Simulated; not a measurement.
# Simulated STM of Cu(511), part 3 of 4

What would an STM show on Cu(511) at several biases?

Plane-wave DFT, PBE-D3(BJ), built-in PAW (the session's first sound run).

So far, work function, upper face (eV): step 2 (relaxation) 4.51; step 3 (images and spectra) 4.51.

**4. Another functional: hamiltonian.xc = "rpbe"**

This step: plane-wave DFT, RPBE, built-in PAW; Tersoff-Hamann images, but for the change named below.

The geometry is kept and the functional is RPBE; other changes against the main runs: but for the change named below files and no dispersion term, which doesn't act on the electrons.

File input.yaml:

```yaml
crystal:
  lattice:
    - [2.55265548, 0.0, 0.0]
    - [-1.27632774, 6.63199348, 0.0]
    - [0.0, 0.0, 23.9474482392]
  atoms:
    - { symbol: Cu, position: [0.555555555, 0.11111111, 0.3549438719] }
    - { symbol: Cu, position: [0.74074074, 0.48148148, 0.3839550975] }
    - { symbol: Cu, position: [0.925925925, 0.85185185, 0.4129663231] }
    - { symbol: Cu, position: [0.111201468, 0.222328724, 0.4392960094] }
    - { symbol: Cu, position: [0.2968414535, 0.594064751, 0.4682821458] }
    - { symbol: Cu, position: [0.4828193309, 0.9664832651, 0.4985126157] }
    - { symbol: Cu, position: [0.665091559, 0.3314726817, 0.5257261815] }
    - { symbol: Cu, position: [0.8512608699, 0.7042359511, 0.553375129] }
    - { symbol: Cu, position: [0.0398108905, 0.0812919155, 0.5858361873] }
    - { symbol: Cu, position: [0.2227970662, 0.4472979226, 0.6098077037] }
    - { symbol: Cu, position: [0.4059887958, 0.8137928278, 0.6357569765] }
kpoints:
  mp_grid: { grid: [24, 10, 1] }
hamiltonian:
  xc: rpbe
scf:
  occupations: { method: fermi_dirac, width: 0.05 }
  convergence: { dr2_threshold: 1.0e-09 }
  n_extra_bands: 23
efield:
  axis: 3
  dipole_correction: true
  ramp_position: 0.97
  ramp_width: 0.06
output:
  band_densities: [{ e_range: [-0.7, 0] }, { e_range: [0, 0.7] }]
  write_potential: true
  write_density: true
  volumetric_format: npy
```

On the command line:

```console
$ dft run input.yaml --threads 4 --pin off --max-ram 12288MiB --backend cpu --events-out ev --progress --plain --runs-dir out
```

Numbers of over 12 decimals in the logs are rounded to 6 here.

The log of the run:

```text
[...]
Crystal: 11 atoms, lattice volume = 405.411 Å³
Basis set: ecut = 420 eV, 7931 PW (Γ)
Bands: 128, of which v1, the nominal top of the filled ones, is band 105 counted from 1 (104 counted from 0)
Symmetry: 1 space group operations
[...]
k-points: 122 of 240 (time reversal used)
[...]
SCF iter   1: F=—  HF=-72931.013156 eV  |F-HF|=—  |Δ(HF+E_count)|=         —  Δρ=6.25e-3  dr2=1.00e-1  ethr=1.77e-3  p=-0.007 e·Å  D=-3.10e-3 V/Å  ΔV_dip=0.07 eV  dr2_dipole=1.49e-3  V_vac-E_F(+/−)=4.28/4.20 eV  ⟨swp⟩=7.5  Hψ=66638  notcnv=0  defer=909
[...]
SCF iter  13: F=-72931.015060 eV  HF=-72931.015060 eV  |F-HF|=1.50e-9  |Δ(HF+E_count)|=   5.89e-9  Δρ=3.83e-7  dr2=4.66e-10  ethr=1.00e-12  p=-0.006 e·Å  D=-2.65e-3 V/Å  ΔV_dip=0.06 eV  dr2_dipole=7.26e-14  V_vac-E_F(+/−)=4.34/4.27 eV  ⟨swp⟩=15.0  Hψ=66841  notcnv=0
SCF 1 converged in 13 iterations: F = -72931.015060 eV  dr2 = 4.66e-10
[...]
SCF converged after 13 iterations
Free energy (F): -72931.015060 eV
[...]
Internal energy: -72930.985721 eV  (E = F + TS)
E sigma→0 (E₀):  -72931.000391 eV
Entropy (-TS):   -0.029340 eV (-2.667 meV/atom)
Fermi energy:    2.531521 eV
Dipole field:    D = -0.002648 V/Å  (p = -0.005934 e·Å, saw-weighted, corrected)
Work function:   Φ+ = 4.3375 eV   Φ− = 4.2741 eV
[...]
--- Band table (eV; the first three rows and the last of 122) ---
  k-point 0: bands = [... 101 lower, 1.0879, 1.1155, 1.1269, 1.3927, 1.4670, 1.6591, 2.4328, 2.9513, ... 19 higher]
  k-point 1: bands = [... 101 lower, 1.1074, 1.1099, 1.1348, 1.1725, 1.6207, 1.8306, 2.2547, 3.2016, ... 19 higher]
  k-point 2: bands = [... 101 lower, 1.0825, 1.1067, 1.1431, 1.3737, 1.4806, 2.0812, 2.3764, 3.3840, ... 19 higher]
  k-point 121: bands = [... 101 lower, 2.6713, 3.2016, 3.4407, 3.4722, 3.9124, 4.6106, 4.8124, 5.7060, ... 19 higher]
--- Band densities, each state counted as filled ---
  window                                       electrons  max residual (eV)  cut levels
  e_range: [-0.7, 0]                            2.650000             2.5e-6           0
  e_range: [0, 0.7]                             2.458333             4.7e-4           0
```

The job ended after 6.9 min (4 threads of Arm Neoverse V1, shared host; peak memory 5.8 GiB; 28 min of CPU time).

Numbers from this step:

- energy at zero smearing: -72931.0004 eV
- work function, upper face: 4.338 eV
- work function, lower face: 4.274 eV
- dipole along the normal: -0.005934 e·Å
- decay constant at -0.7 V: 1.118 Å⁻¹
- decay constant at +0.7 V: 1.094 Å⁻¹
- step between the vacuum levels: 0.06342 eV

Tip height over the top atom over a1 and a2. Constant current at the density 4.336e-05 e/Å^3, sample bias -0.7 V.

Ten even steps from '_' (3.17 Å) to '@' (3.72 Å):
```
%%%%%%%%%%%%%%%%%%%%%%%%%%%%%%%%%%%%
@@@@@@@@@@@@@@@@@@@@@@@@@@@@@@@@@@@@
@@@@@@@@@@@@@@@@@@@@@@@@@@@@@@@@@@@@
@@@@@@@@@@@@@@@@@@@@@@@@@@@@@@@@@@@@
@@@@@@@@@@@@@@@@@@@@@@@@@@@@@@@@@@@@
@@@@@@@@@@@@@@@@@@@@@@@@@@@@@@@@@@@@
%%%%%%%%%%%%%%%%%%%%%%%%%%%%%%%%%%%%
####################################
************************************
++++++++++++++++++++++++++++++++++++
======================--------------
::::::::::::::::::::::::::::::::::::
....................................
____________________________________
____________________________________
____________________________________
____________________________________
____________________________________
....................................
::::::::::::::::::::::::::::::::::::
------------------------------------
++++++++++++++++++++++++++++++++++++
************************************
####################################
```
Columns: a1 from 0 to 0.944; rows upwards: a2 from 0 to 0.958.

Tip height over the top atom over a1 and a2. Constant current at the density 5.644e-05 e/Å^3, sample bias +0.7 V.

Ten even steps from '_' (3.14 Å) to '@' (3.72 Å):
```
%%%%%%%%%%%%%%%%%%%%%%%%%%%%%%%%%%%%
@@@@@@@@@@@@@@@@@@@@@@@@@@@@@@@@@@@@
@@@@@@@@@@@@@@@@@@@@@@@@@@@@@@@@@@@@
@@@@@@@@@@@@@@@@@@@@@@@@@@@@@@@@@@@@
@@@@@@@@@@@@@@@@@@@@@@@@@@@@@@@@@@@@
@@@@@@@@@@@@@@@@@@@@@@@@@@@@@@@@@@@@
@@@@@@@@@@@@@@@@@@@@@@@@@@@@@@@@@@@@
%%%%%%%%%%%%%%%%%%%%%%%%%%%%%%%%%%%%
####################################
************************************
++++++++++++++++++++++++++++++++++++
====================================
------------------------------------
::::::::::::::::::::::::::::::::::::
....................................
____________________________________
____________________________________
____________________________________
____________________________________
....................................
::::::::::::::::::::::::::::::::::::
====================================
++++++++++++++++++++++++++++++++++++
####################################
```
Columns: a1 from 0 to 0.944; rows upwards: a2 from 0 to 0.958.

The work function comes to 4.34 eV, -0.17 eV from the first level.

**5. Another functional: hamiltonian.xc = "r2scan"**

This step: plane-wave DFT, r2SCAN, built-in PAW; Tersoff-Hamann images, but for the change named below.

The geometry is kept and the functional is r2SCAN; other changes against the main runs: but for the change named below files, cutoff 420 → 500 and no dispersion term, which doesn't act on the electrons.

input.yaml, as its differences from that of step 4:

```diff
@@ -20,3 +20,3 @@
 hamiltonian:
-  xc: rpbe
+  xc: r2scan
 scf:
```

The log of the run:

```text
[...]
Crystal: 11 atoms, lattice volume = 405.411 Å³
Basis set: ecut = 500 eV, 10331 PW (Γ), exchange–correlation on 80×200×720 points (64 copies of the dense FFT grid, shifted against one another)
Bands: 128, of which v1, the nominal top of the filled ones, is band 105 counted from 1 (104 counted from 0)
Symmetry: 1 space group operations
[...]
k-points: 122 of 240 (time reversal used)
[...]
SCF iter   1: F=—  HF=-72939.879483 eV  |F-HF|=—  |Δ(HF+E_count)|=         —  Δρ=2.47e-2  dr2=1.44e0  dr2_τ=1.06e-2  ethr=1.77e-3  p=-0.007 e·Å  D=-3.10e-3 V/Å  ΔV_dip=0.07 eV  dr2_dipole=6.61e-4  V_vac-E_F(+/−)=4.72/4.64 eV  ⟨swp⟩=7.5  Hψ=66776  notcnv=0  defer=1020
[...]
SCF iter  18: F=-72939.673964 eV  HF=-72939.673964 eV  |F-HF|=7.28e-11  |Δ(HF+E_count)|=    0.00e0  Δρ=1.17e-7  dr2=1.16e-10  dr2_τ=2.36e-13  ethr=1.00e-12  p=-0.007 e·Å  D=-2.98e-3 V/Å  ΔV_dip=0.07 eV  dr2_dipole=7.43e-12  V_vac-E_F(+/−)=4.51/4.44 eV  ⟨swp⟩=5.0  Hψ=38959  notcnv=0
SCF 1 converged in 18 iterations: F = -72939.673964 eV  dr2 = 1.16e-10
[...]
SCF converged after 18 iterations
an eigenvalue changed by more than its tolerance at an iteration that met the thresholds in force, so the SCF went on 2 times, its first undamped step at iteration 15: the last check found none over its tolerance
Free energy (F): -72939.673964 eV
[...]
Internal energy: -72939.645842 eV  (E = F + TS)
E sigma→0 (E₀):  -72939.659903 eV
Entropy (-TS):   -0.028121 eV (-2.556 meV/atom)
Fermi energy:    2.298908 eV
Dipole field:    D = -0.002983 V/Å  (p = -0.006684 e·Å, saw-weighted, corrected)
Work function:   Φ+ = 4.5106 eV   Φ− = 4.4392 eV
[...]
--- Band table (eV; the first three rows and the last of 122) ---
  k-point 0: bands = [... 101 lower, 0.7670, 0.7900, 0.8021, 1.0995, 1.1720, 1.3991, 2.1963, 2.7464, ... 19 higher]
  k-point 1: bands = [... 101 lower, 0.7827, 0.7988, 0.8104, 0.8590, 1.3547, 1.5613, 2.0159, 2.9995, ... 19 higher]
  k-point 2: bands = [... 101 lower, 0.7549, 0.7779, 0.8188, 1.0808, 1.2038, 1.8444, 2.1306, 3.1860, ... 19 higher]
  k-point 121: bands = [... 101 lower, 2.4333, 2.9813, 3.2520, 3.2841, 3.7195, 4.4566, 4.6948, 5.6235, ... 19 higher]
--- Band densities, each state counted as filled ---
  window                                       electrons  max residual (eV)  cut levels
  e_range: [-0.7, 0]                            2.533333             1.8e-6           0
  e_range: [0, 0.7]                             2.341667             4.8e-4           0
```

It took 17 min on 4 threads; peak memory 7.9 GiB.

Numbers from this step:

* energy at zero smearing: -72939.6599 eV
* work function, upper face: 4.511 eV
* work function, lower face: 4.439 eV
* dipole along the normal: -0.006684 e·Å
* decay constant at -0.7 V: 1.170 Å⁻¹
* decay constant at +0.7 V: 1.145 Å⁻¹
* step between the vacuum levels: 0.07144 eV

Tip height over the top atom over a1 and a2. Constant current at the density 3.364e-05 e/Å^3, sample bias -0.7 V.

Ten even steps from '0' (3.20 Å) to '9' (3.70 Å):
```
88888888888888888888
99999999999999999999
99999999999999999999
99999999999999999999
99999999999999999999
99999999999999999999
88888888888888888888
77777777777777777777
66666666666666666666
55555555555555555555
44444444444444444444
33333333333333333333
22222222222222222222
11111111111111111111
00000000000000000000
00000000000000000000
00000000000000000000
00000000000000000000
00000000000000000000
11111111111111111111
22222222222222222222
44444444444444444444
55555555555555555555
66666666666666666666
77777777777777777777
```
Columns: a1 from 0 to 0.95; rows upwards: a2 from 0 to 0.96.

Tip height over the top atom over a1 and a2. Constant current at the density 4.294e-05 e/Å^3, sample bias +0.7 V.

Ten even steps from '0' (3.19 Å) to '9' (3.70 Å):
```
88888888888888888888
99999999999999999999
99999999999999999999
99999999999999999999
99999999999999999999
99999999999999999999
99999999999999999999
88888888888888888888
77777777777777777777
66666666666666666666
55555555555555555555
44444444444444444444
33333333333333333333
22222222222222222222
11111111111111111111
00000000000000000000
00000000000000000000
00000000000000000000
00000000000000000000
00000000000000000000
11111111111111111111
33333333333333333333
44444444444444444444
55555555555555555555
77777777777777777777
```
Columns: a1 from 0 to 0.95; rows upwards: a2 from 0 to 0.96.

The work function comes to 4.51 eV, +0.00 eV from the first level.

**6. The same run with other settings**

This step: plane-wave DFT, PBE-D3(BJ), built-in PAW; Tersoff-Hamann images.

A run with a changed input: it repeats the earlier run that gave the images with kpoints.mp_grid.grid from [24, 10, 1] to [6, 3, 1]; its output block differs too.

input.yaml, as its differences from that of step 5:

```diff
@@ -18,5 +18,6 @@
 kpoints:
-  mp_grid: { grid: [24, 10, 1] }
+  mp_grid: { grid: [6, 3, 1] }
 hamiltonian:
-  xc: r2scan
+  xc: pbe
+  dispersion: d3bj
 scf:
```

The log of the run:

```text
[...]
Crystal: 11 atoms, lattice volume = 405.411 Å³
Basis set: ecut = 420 eV, 7931 PW (Γ)
Bands: 128, of which v1, the nominal top of the filled ones, is band 105 counted from 1 (104 counted from 0)
Symmetry: 1 space group operations
[...]
k-points: 10 of 18 (time reversal used)
[...]
SCF iter   1: F=—  HF=-72877.991594 eV  |F-HF|=—  |Δ(HF+E_count)|=         —  Δρ=2.39e-3  dr2=5.24e-2  ethr=1.77e-3  p=-0.007 e·Å  D=-3.10e-3 V/Å  ΔV_dip=0.07 eV  dr2_dipole=2.05e-3  V_vac-E_F(+/−)=4.32/4.24 eV  ⟨swp⟩=7.5  Hψ=5443  notcnv=0  defer=78
[...]
SCF iter  14: F=-72878.003556 eV  HF=-72878.003556 eV  |F-HF|=7.86e-10  |Δ(HF+E_count)|=   1.56e-9  Δρ=3.81e-7  dr2=5.75e-10  ethr=1.00e-12  p=-0.006 e·Å  D=-2.86e-3 V/Å  ΔV_dip=0.07 eV  dr2_dipole=1.70e-12  V_vac-E_F(+/−)=4.48/4.41 eV  ⟨swp⟩=13.9  Hψ=6449  notcnv=0
SCF 1 converged in 14 iterations: F = -72878.003556 eV  dr2 = 5.75e-10
[...]
SCF converged after 14 iterations
Free energy (F): -72878.003556 eV
[...]
Internal energy: -72877.969289 eV  (E = F + TS)
E sigma→0 (E₀):  -72877.986422 eV
Entropy (-TS):   -0.034267 eV (-3.115 meV/atom)
Fermi energy:    2.412800 eV
Dipole field:    D = -0.002860 V/Å  (p = -0.006407 e·Å, saw-weighted, corrected)
Work function:   Φ+ = 4.4769 eV   Φ− = 4.4084 eV
[...]
--- Band table (eV; the first three rows and the last of 10) ---
  k-point 0: bands = [... 101 lower, 0.8977, 0.9220, 0.9358, 1.2064, 1.2735, 1.4739, 2.2451, 2.7545, ... 19 higher]
  k-point 1: bands = [... 101 lower, 0.8941, 0.9174, 0.9517, 1.0019, 1.6337, 2.0631, 2.8407, 2.9230, ... 19 higher]
  k-point 2: bands = [... 101 lower, 0.9256, 0.9333, 1.3468, 1.4898, 2.1091, 2.2995, 3.0678, 3.8537, ... 19 higher]
  k-point 9: bands = [... 101 lower, 2.5065, 2.7809, 2.9620, 3.6174, 3.8193, 4.2845, 4.7011, 5.4794, ... 19 higher]
--- Band densities, each state counted as filled ---
  window                                       electrons  max residual (eV)  cut levels
  e_range: [-0.7, 0]                            2.777778             2.5e-6           0
  e_range: [0, 0.7]                             3.000000             4.9e-4           0
```

Elapsed: 34 s, on 4 threads; peak memory 1.4 GiB.

```
                                      quantity   this run  earlier run  difference
                work function, upper face (eV)      4.477        4.511      -0.034
                work function, lower face (eV)      4.408        4.447      -0.039
                 dipole along the normal (e·Å)  -0.006407    -0.005912     -4.9e-4
                decay constant at -0.7 V (Å⁻¹)      1.149        1.147      0.0026
corrugation at -0.7 V, setpoint from 3.5 Å (Å)     0.5831       0.5479       0.035
                decay constant at +0.7 V (Å⁻¹)      1.116        1.123     -0.0070
corrugation at +0.7 V, setpoint from 3.5 Å (Å)     0.5438       0.5808      -0.037
```

What moves beyond 0.01 in its unit (for the dipole 0.5 % and 5e-5 e·Å, for corrugations under 0.1 Å a tenth of their size): dipole along the normal (-0.000495 e·Å), work function, lower face (-0.0389 eV), corrugation at +0.7 V, setpoint from 3.5 Å (-0.037 Å), corrugation at -0.7 V, setpoint from 3.5 Å (+0.0352 Å) and work function, upper face (-0.0336 eV).

The change shows in the results, which are not taken further.

(Part 3 of 4 ends here.)

[Logs are printed without paths, hosts, clocks, repeated set-up lines and the standing remarks that a program may print on its own settings, such as how far it seeks lower states.]

[Hosts, paths, dates, database ids (printed as entryN), source tags and the programs' standing remarks are cut or masked in the printed files.]
